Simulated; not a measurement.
Records of electronic-structure calculations.

```
The stack of 2H-MoSSe under blue phosphorene, shifted by a third of the diagonal
1.0
     3.20026    0.00000    0.00000
    -1.60013    2.77151    0.00000
     0.00000    0.00000   45.01720
Se Mo S P
1 1 1 2
Direct
  0.33333 0.66667 0.41873
  0.00000 0.00000 0.45611
  0.33333 0.66667 0.48981
  0.00000 0.00000 0.55365
  0.66667 0.33333 0.58127
# method: plane-wave DFT, LDA, built-in PAW (and 2 further levels or steps)
# program: unnamed code
# settings of one run: cutoff 420 eV, 54×54×1 k-mesh, Fermi-Dirac occupations, smearing width 0.05 eV, 2 layers, gates two, opposite, displacement field 0, distance from the layer to a gate 4 Å
# cost: 9 runs, 13 min in all on 8 threads of Arm Neoverse V2, shared host (the runs of this entry)
# notes: The program’s warnings: xc potential rough in thin density. Spin-orbit coupling is left out, which matters for the bands of elements this heavy.
# gap with uncharged gates: 0.899 eV
# electrostatic distance between the gates: 6.36 Å
# geometric distance between the gates: 15.3 Å
# gap at 5.43 V/nm: 0.745 eV
```

[Logs are printed without paths, hosts, clocks, repeated set-up lines and the standing remarks that a program may print on its own settings, such as how far it seeks lower states.]

[Hosts, paths, dates, database ids (printed as entryN), source tags and the programs' standing remarks are cut or masked in the printed files.]

[Maps of the electrostatic potential energy from the program leave out the sawtooth potential of an applied field or a dipole correction, so their vacuum need not be flat; planar profiles and work functions include it.]
